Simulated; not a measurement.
# Al5GaP6 (zincblende [001] superlattice): the gap up the ladder of methods

Aim: the gap of Al5GaP6 (zincblende [001] superlattice) at several levels of theory on one structure, with the time that each takes.

Calculated with an electronic-structure code; density functionals, hybrids and G0W0, plane waves, PAW.

## (1) Set-up

The cell holds 12 atoms: 1 Ga, 6 P and 5 Al. Its edges and angles: a = 3.867 Å, b = 3.867 Å, c = 16.377 Å, α = 90.0°, β = 90.0°, γ = 90.0°. It derives from GaP. Regions: GaP, 2 atoms (1 Ga and 1 P); AlP, 10 atoms (5 Al and 5 P). The structure's axis is c.

The structure was relaxed with PBEsol. The runs that relaxed it are not among those shown.

The logs state that the PAW files were generated under PBE.

## (2) PBEsol on the 6×6×2 mesh

Levels along a band path and on the mesh show where this functional puts the band edges.

This step: DFT, PBEsol, plane waves, PAW; PAW set soft_1.

File input.yaml:

```yaml
crystal:
  lattice:
    - [3.8672889791, 0.0, 0.0]
    - [0.0, 3.8672899661, 0.0]
    - [0.0, 0.0, 16.3767280528]
  atoms:
    - { symbol: Ga, position: [0.0, 0.0, 0.0416550685] }
    - { symbol: P, position: [0.5, 0.0, 0.1246130322] }
    - { symbol: Al, position: [0.5, 0.5, 0.2077686445] }
    - { symbol: P, position: [0.0, 0.5, 0.2911913657] }
    - { symbol: Al, position: [0.0, 0.0, 0.3746771601] }
    - { symbol: P, position: [0.5, 0.0, 0.4581695879] }
    - { symbol: Al, position: [0.5, 0.5, 0.5416552581] }
    - { symbol: P, position: [0.0, 0.5, 0.625140945] }
    - { symbol: Al, position: [0.0, 0.0, 0.7086332974] }
    - { symbol: P, position: [0.5, 0.0, 0.7921190577] }
    - { symbol: Al, position: [0.5, 0.5, 0.875541765] }
    - { symbol: P, position: [0.0, 0.5, 0.9586972305] }
kpoints:
  mp_grid: { grid: [6, 6, 2] }
  band_path:
    path:
      - [[0.0, 0.0, 0.0], [0.0, 0.5, 0.0], [0.5, 0.5, 0.0], [0.0, 0.0, 0.0], [0.0, 0.0, 0.5], [0.0, 0.5, 0.5], [0.5, 0.5, 0.5], [0.0, 0.0, 0.5]]
      - [[0.0, 0.5, 0.0], [0.0, 0.5, 0.5]]
      - [[0.5, 0.5, 0.0], [0.5, 0.5, 0.5]]
    npoints: 10
hamiltonian:
  xc: pbesol
  pseudopotentials: { kind: paw, paw: { folder: soft_1 }, xc_functional: pbe }
scf:
  occupations: { method: fermi_dirac, width: 0.02 }
  n_extra_bands: 8
output:
  eigenvalues: true
  forces: true
  stress: true
  write_density: true
  write_potential: true
  elf: true
  volumetric_format: npy
```

Command:

```
dft run input.yaml --threads 3 --pin off --max-ram 92160MiB --backend cuda --events-out ev --progress --plain --runs-dir out --devices 1 --max-vram 13GiB
```

Numbers of over 12 decimals in the logs are rounded to 6 here.

The program printed:

```text
Warning: the atoms were moved onto the symmetric positions of the space group found under crystal.symmetry.tolerance 1.0e-5 (fractional; no operation is sought that the atoms, as they stand in a round, miss by more than twice it, and no atom is moved by as much as it), and the run uses the moved positions. Before a round's move an operation carried an atom to 4.34e-6 Å from where it should land, the largest such dist [...]
scf.n_extra_bands = 8 over 29 filled bands (N_el = 58.0): the run solves 37 bands
GPUs: using 1 of 1 available (devices: 1).
Engine: dft, x86_64-unknown-linux-gnu
Pseudopotentials: kind: paw
Pseudopotential: Ga, paw, valence charge 13, recommended cutoff 420 eV (normal), soft_1/Ga.paw
Pseudopotential: P, paw, valence charge 5, recommended cutoff 420 eV (normal), soft_1/P.paw
Pseudopotential: Al, paw, valence charge 3, recommended cutoff 420 eV (normal), soft_1/Al.paw
Functional definition: PBEsol
  exchange = pbesol_x
  correlation = pbesol_c
device memory: the entry about to start is reckoned to put 2.6 GiB on a device that reports 41.9 GiB free (of which the cap on the GPU budget leaves the run 13.0 GiB)
GPU FFT provider: cuFFT
GPU libraries: cuBLAS 13.8.2, cuFFT 12.4.0, cuSOLVER 12.3.4
Crystal: 12 atoms, lattice volume = 244.929 Å³
Basis set: ecut = 420 eV, 4831 PW (Γ), exchange–correlation on 54×54×240 points (8 copies of the dense FFT grid, shifted against one another)
Bands: 37, of which v1, the nominal top of the filled ones, is band 29 counted from 1 (28 counted from 0)
Symmetry: 8 space group operations
Space group: P-4m2 (ITA 115), of the structure as read, at distance tolerance 6.3e-5 Å
k-points: 20 of 72
Non-local potential: Ga, projectors of the file, l = 0: 2, l = 1: 2, l = 2: 3, l = 3: 1
Non-local potential: P, projectors of the file, l = 0: 2, l = 1: 2, l = 2: 1
Non-local potential: Al, projectors of the file, l = 0: 2, l = 1: 2, l = 2: 1
PAW form: soft (Blöchl's): semilocal exchange-correlation on the pseudo side does not see the compensation charge
PAW frozen core: Ga, regenerated for the run's functional, and the local potential with it (the file was generated under x = pbe(κ = 0.804, μ = 0.219515), c = pbe(β = 0.066725))
PAW frozen core: P, regenerated for the run's functional, and the local potential with it (the file was generated under x = pbe(κ = 0.804, μ = 0.219515), c = pbe(β = 0.066725))
PAW frozen core: Al, regenerated for the run's functional, and the local potential with it (the file was generated under x = pbe(κ = 0.804, μ = 0.219515), c = pbe(β = 0.066725))
PAW one-centre angular grid: Ga, 590 points (default); XC on 64 Gauss nodes
PAW one-centre angular grid: P, 110 points (default); XC on 64 Gauss nodes
PAW one-centre angular grid: Al, 110 points (default); XC on 64 Gauss nodes
Initial density: superposition of atomic densities (chi_scale 0.1, normalization cell, long waves kept (reshape's long-wave potential 0.14 eV rms))
Initial wavefunctions: pseudopotential atomic-orbital guess
GPU buffer pool allocated for 87480 grid points (all kernels)
GPU transforms: local potential and band sums: pruned to the plane-wave sphere, on 25×25×120
Functional: x = pbesol(κ = 0.804, μ = 0.123457), c = pbesol(β = 0.046)
SCF iter   1: F=—  HF=-10814.429788 eV  |F-HF|=—  |Δ(HF+E_count)|=         —  Δρ=4.47e-2  dr2=5.49e0  ethr=3.10e-3  ⟨swp⟩=10.0  Hψ=4206  notcnv=0
preconditioner: auto → Resta (q_TF=auto, 2.146 Å⁻¹)  ε∞=4.3  [insulator: Δε(μ)=2.034 eV  Ē_g=9.907 eV  σ=0.020 eV  W_gap=1.00  n_scr=38 (ndim 8)  ℏωp=18.1 eV  f_vac=0.000  D(μ)=0.00/eV (n_scr^D=0)  ε∞_Penn≈4.3]
SCF iter   2: F=—  HF=-10813.084010 eV  |F-HF|=—  |Δ(HF+E_count)|=    1.35e0  Δρ=2.39e-2  dr2=1.39e0  ethr=3.10e-3  ⟨swp⟩=2.4  Hψ=1382  notcnv=0  defer=40
SCF iter   3: F=—  HF=-10812.702520 eV  |F-HF|=—  |Δ(HF+E_count)|=   3.81e-1  Δρ=3.17e-3  dr2=2.84e-2  ethr=2.40e-3  ⟨swp⟩=3.1  Hψ=1294  notcnv=0  defer=40
SCF iter   4: F=—  HF=-10812.706502 eV  |F-HF|=—  |Δ(HF+E_count)|=   3.98e-3  Δρ=7.26e-4  dr2=1.36e-3  ethr=4.89e-5  ⟨swp⟩=3.9  Hψ=1278  notcnv=0  defer=40
SCF iter   5: F=—  HF=-10812.707860 eV  |F-HF|=—  |Δ(HF+E_count)|=   1.36e-3  Δρ=1.48e-4  dr2=2.18e-4  ethr=2.35e-6  ⟨swp⟩=2.8  Hψ=1550  notcnv=0  defer=40
SCF iter   6: F=—  HF=-10812.707857 eV  |F-HF|=—  |Δ(HF+E_count)|=   2.71e-6  Δρ=6.58e-5  dr2=1.24e-5  ethr=3.76e-7  ⟨swp⟩=2.0  Hψ=1280  notcnv=0  defer=40
SCF iter   7: F=—  HF=-10812.707811 eV  |F-HF|=—  |Δ(HF+E_count)|=   4.65e-5  Δρ=1.84e-5  dr2=1.18e-6  ethr=2.14e-8  ⟨swp⟩=2.1  Hψ=1324  notcnv=0  defer=39
SCF iter   8: F=—  HF=-10812.707811 eV  |F-HF|=—  |Δ(HF+E_count)|=   6.26e-7  Δρ=1.09e-5  dr2=2.53e-7  ethr=2.04e-9  ⟨swp⟩=2.0  Hψ=1318  notcnv=0  defer=39
SCF iter   9: F=-10812.707811 eV  HF=-10812.707811 eV  |F-HF|=2.53e-10  |Δ(HF+E_count)|=   2.81e-8  Δρ=2.02e-6  dr2=1.41e-8  ethr=1.72e-10  ⟨swp⟩=21.6  Hψ=7302  notcnv=0
SCF 1 converged in 9 iterations: F = -10812.707811 eV  dr2 = 1.41e-8
[...]
device memory: the entry about to start is reckoned to put 2.8 GiB on a device that reports 40.4 GiB free (of which the cap on the GPU budget leaves the run 13.0 GiB)
NSCF: frozen V_eff on 93 k-points
SCF converged after 9 iterations
Free energy (F): -10812.707811 eV
Harris-Foulkes:  -10812.707811 eV  (|F-HF|=2.53e-10)
Internal energy: -10812.707811 eV  (E = F + TS)
E sigma→0 (E₀):  -10812.707811 eV
Fermi energy:    6.000487 eV
--- Per-component energies (eV) ---
  E_band       = -54.561546
  E_kinetic    = 639.445604
  E_local      = -3484.457020  (includes V_loc(G=0)·N_el)
  E_nonlocal   = 154.885289
  E_hartree    = 1838.682251
  E_xc         = -683.399441
  E_vxc        = -569.862589  (∫ρ·V_xc dr)
  E_paw        = -7496.256942  (= ΣΔE_a)
  E_vpaw       = -471.931615  (= ΣTr[D̂ρ^β])
  E_aug_tail   = -0.000225  (compensation charges beyond the density's cutoff)
  E_ewald      = -1782.842579
  E_core_change = 1.235251  (= ΣΔE_core)
  E_smearing   = -0.000000  (= −TS)
  E_closure    = 0.000000  (closes the sum)
  Σ components = -10812.707811   (vs F -10812.707811, Δ=0.00e0)
--- Forces (eV/Å), atoms counted from 1 ---
  atom   1  Ga     0.00000000     0.00000000     0.00000000
  atom   2  P      0.00000000     0.00000000     0.00003015
  atom   3  Al     0.00000000     0.00000000    -0.00150765
  atom   4  P      0.00000000     0.00000000     0.00016421
  atom   5  Al    -0.00000000     0.00000000     0.00025038
  atom   6  P     -0.00000000     0.00000000     0.00007186
  atom   7  Al     0.00000000     0.00000000     0.00000000
  atom   8  P      0.00000000     0.00000000    -0.00007186
  atom   9  Al    -0.00000000     0.00000000    -0.00025038
  atom  10  P     -0.00000000     0.00000000    -0.00016421
  atom  11  Al     0.00000000     0.00000000     0.00150765
  atom  12  P      0.00000000     0.00000000    -0.00003015
  max |Σ_I F_I| component: 2.02e-28 eV/Å
--- Stress (GPa, compression-positive) ---
        0.001407       0.000000      -0.000000
        0.000000       0.001407       0.000000
       -0.000000       0.000000      -0.006838
  P = ⅓ Tr σ = -0.0013 GPa (-0.013 kbar)
--- Band table (eV; the first three rows and the last of 20) ---
  k-point 0: bands = [... 25 lower, 4.5263, 5.2733, 5.2814, 5.2814, 6.7193, 7.1649, 7.3990, 7.5037, ... 4 higher]
  k-point 1: bands = [... 25 lower, 4.9469, 4.9469, 5.1022, 5.1022, 6.7881, 6.9719, 7.5342, 7.7342, ... 4 higher]
  k-point 2: bands = [... 25 lower, 4.6498, 4.6816, 4.8002, 5.2183, 7.2182, 7.7676, 7.9060, 8.5135, ... 4 higher]
  k-point 19: bands = [... 25 lower, 2.8210, 2.8210, 2.8637, 2.8637, 7.1636, 7.1636, 7.3548, 7.3548, ... 4 higher]
```

The job ended after 12 s (1 × NVIDIA H100 80GB HBM3 (shared by 6 runs) with 3 threads of AMD EPYC 7R13 (Zen 3), shared host; peak memory 1 GiB).

Numbers from this step:

| Property | Result |
| --- | --- |
| pressure | -0.001341 GPa |
| filled bands | 29 |
| gap | 1.438 eV |
| valence top at | Γ |
| conduction bottom at | Γ |
| least direct gap | 1.438 eV |

Over mesh and path the gap is 1.438 eV, direct, at k = Γ. The program's warnings for this run: structure snapped to symmetry.

## (3) PBEsol+SOC on the 6×6×2 mesh

This run has two-component orbitals with spin-orbit coupling.

This step: DFT, PBEsol with spin-orbit coupling, plane waves, PAW; PAW set soft_1.

input.yaml, the sections that differ from step 2:

```yaml
kpoints:
  mp_grid: { grid: [6, 6, 2] }
  band_path:
    path:
      - [0.0, 0.0, 0.0]
      - [0.0, 0.5, 0.0]
      - [0.5, 0.5, 0.0]
      - [0.0, 0.0, 0.5]
      - [0.0, 0.5, 0.5]
      - [0.5, 0.5, 0.5]
    npoints: 1
hamiltonian:
  xc: pbesol
  pseudopotentials: { kind: paw_fr, paw: { folder: soft_1 }, xc_functional: pbe }
scf:
  occupations: { method: fixed }
  n_extra_bands: 16
magnetization:
  noncollinear: true
  spin_orbit: true
# crystal, output: as in step 2
```

The program printed:

```text
[...]
GPUs: using 1 of 1 available (devices: 1).
[...]
non-collinear run that drives no moment, with spin-orbit: no starting moment large enough to seed its density (crystal.atoms[].spin), no starting occupations that ask for one, no magnetisation constraint and no magnetic field, so the semilocal B_xc is pinned to zero
[...]
GPU FFT provider: cuFFT
GPU libraries: cuBLAS 13.8.2, cuFFT 12.4.0, cuSOLVER 12.3.4
Crystal: 12 atoms, lattice volume = 244.929 Å³
Basis set: ecut = 420 eV, 4831 PW (Γ), exchange–correlation on 54×54×240 points (8 copies of the dense FFT grid, shifted against one another)
Bands: 74, of which v1, the nominal top of the filled ones, is band 58 counted from 1 (57 counted from 0)
Symmetry: 8 space group operations + 8 with time reversal
[...]
k-points: 20 of 72
[...]
atom   8  P      0.00000000     0.00000000    -0.00011863
  atom   9  Al    -0.00000000     0.00000000    -0.00020577
  atom  10  P     -0.00000000     0.00000000    -0.00023448
  atom  11  Al    -0.00000000     0.00000000     0.00163189
  atom  12  P      0.00000000     0.00000000     0.00107951
  max |Σ_I F_I| component: 1.68e-26 eV/Å
--- Stress (GPa, compression-positive) ---
       -0.001900       0.000000       0.000000
        0.000000      -0.001900       0.000000
        0.000000       0.000000      -0.010155
  P = ⅓ Tr σ = -0.0047 GPa (-0.047 kbar)
--- Band table (eV; the first three rows and the last of 20) ---
  k-point 0: bands = [... 54 lower, 5.2979, 5.2979, 5.3029, 5.3029, 6.7192, 6.7192, 7.1650, 7.1650, ... 12 higher]
  k-point 1: bands = [... 54 lower, 5.0841, 5.0841, 5.1223, 5.1223, 6.7879, 6.7879, 6.9719, 6.9719, ... 12 higher]
  k-point 2: bands = [... 54 lower, 4.7983, 4.8016, 5.2189, 5.2196, 7.2172, 7.2191, 7.7672, 7.7678, ... 12 higher]
  k-point 19: bands = [... 54 lower, 2.8626, 2.8626, 2.8664, 2.8664, 7.1613, 7.1613, 7.1653, 7.1653, ... 12 higher]
[key lines of the parts left out:]
SCF converged after 9 iterations
Magnetization: |M| = 0.0000 μB,  M = (+0.0000, +0.0000, +0.0000) μB
Free energy (F): -10812.810495 eV
Fermi energy:    5.302877 eV
```

Elapsed: 12 s, on 1 × NVIDIA H100 80GB HBM3 (shared by 6 runs) with 3 threads; peak memory 1.3 GiB; 9.1 s of CPU time.

This step gave:

* pressure: -0.004652 GPa
* gap: 1.416 eV
* valence top at: Γ
* conduction bottom at: Γ
* least direct gap: 1.416 eV

Over mesh and listed points the gap is 1.416 eV, direct, at k = Γ. PBEsol+SOC against PBEsol: 1.416 − 1.438 = −0.022 eV, with the same mesh, set of files (read in its fully relativistic form for the spin-orbit run) and cutoff, and both edges at the same k points. The spin-orbit run sees mesh and listed points alone, so its gap is an upper bound: the coupling can move an edge off these points, the more so as this crystal has no centre of inversion, and the change over the zone, its sign included where it is small, is not known. The program's warnings for this run: structure snapped to symmetry.

## (4) HSE06 on the 4×4×2 mesh

HSE06 mixes in a quarter of exact exchange at short range.

This step: DFT, HSE06, plane waves, PAW; PAW set soft_1.

input.yaml, as its differences from that of step 3:

```diff
@@ -19,3 +19,3 @@
 kpoints:
-  mp_grid: { grid: [6, 6, 2] }
+  mp_grid: { grid: [4, 4, 2] }
   band_path:
@@ -30,14 +30,9 @@
 hamiltonian:
-  xc: pbesol
-  pseudopotentials: { kind: paw_fr, paw: { folder: soft_1 }, xc_functional: pbe }
+  xc: hse06
+  pseudopotentials: { kind: paw, paw: { folder: soft_1 } }
 scf:
   occupations: { method: fixed }
-  n_extra_bands: 16
-magnetization:
-  noncollinear: true
-  spin_orbit: true
+  n_extra_bands: 8
 output:
   eigenvalues: true
-  forces: true
-  stress: true
   write_density: true
```

The program printed:

```text
[...]
GPUs: using 1 of 1 available (devices: 1).
[...]
davidson cushion auto → on  (no smearing: the cushion is to keep the highest requested band from converging to the state above it; pin scf.eigensolver.cushion to override)
[...]
GPU FFT provider: cuFFT
GPU libraries: cuBLAS 13.8.2, cuFFT 12.4.0, cuSOLVER 12.3.4
Crystal: 12 atoms, lattice volume = 244.929 Å³
Basis set: ecut = 420 eV, 4831 PW (Γ)
[...]
E sigma→0 (E₀):  -11017.685707 eV
Fermi energy:    4.882312 eV
[...]
--- Band table (eV; the first three rows and the last of 12) ---
  k-point 0: bands = [... 25 lower, 4.0692, 4.8728, 4.8728, 4.8823, 7.1396, 7.6366, 7.8524, 7.9839, ... 4 higher]
  k-point 1: bands = [... 25 lower, 4.5182, 4.5182, 4.6878, 4.6878, 7.2204, 7.4003, 8.0430, 8.2203, ... 4 higher]
  k-point 2: bands = [... 25 lower, 4.1649, 4.2729, 4.3144, 4.6904, 8.0016, 8.5074, 8.6662, 8.8367, ... 4 higher]
  k-point 11: bands = [... 25 lower, 2.2397, 2.2397, 2.2761, 2.2761, 7.5873, 7.5873, 7.7792, 7.7792, ... 4 higher]
[key lines of the parts left out:]
Free energy (F): -11017.685707 eV
```

Wall time 35 s (1 × NVIDIA H100 80GB HBM3 (shared by 6 runs) with 3 threads); peak memory 1.7 GiB; 43 s of CPU time.

Numbers from this step:

```
gap                     : 2.252 eV
valence top at          : Γ
conduction bottom at    : M
least direct gap        : 2.257 eV
exact-exchange fraction : 0.25
```

Over mesh and listed points the gap is 2.252 eV, from k = Γ to k = (0.500, 0.500, 0.000). The least direct gap found is 2.257 eV, at k = Γ. HSE06 against PBEsol: 2.252 − 1.438 = +0.814 eV. The runs also differ in mesh (6×6×2 and 4×4×2), and the conduction bottom lies at another k point, so how much of this comes from the functional alone is not known. The program's warnings for this run: structure snapped to symmetry.

(Part 1 of 2 ends here.)

[Paths, hosts, dates, memory and timing lines, banners, echoed tables and standing remarks are left out of the program output.]

[Logs are printed without paths, hosts, clocks, repeated set-up lines and the standing remarks that a program may print on its own settings, such as how far it seeks lower states.]

[Runs of the session that timed out or met a known fault of the program may be left out.]

[Cells called generated may have been cut or substituted from an entry of the Crystallography Open Database or the Materials Project.]

[Hosts, paths, dates, database ids (printed as entryN), source tags and the programs' standing remarks are cut or masked in the printed files.]

[Where an RPA ε∞ is given, it is that of the G0W0 mesh and is not shown converged in it. Names of k-points follow the symmetry that the program found, which can be lower than the space group named. Band edges on a path are those of the sampled points; other points can move an edge, and change direct to indirect where valleys lie close.]

[Hybrid gaps are those of their k-mesh and are not shown converged in it.]
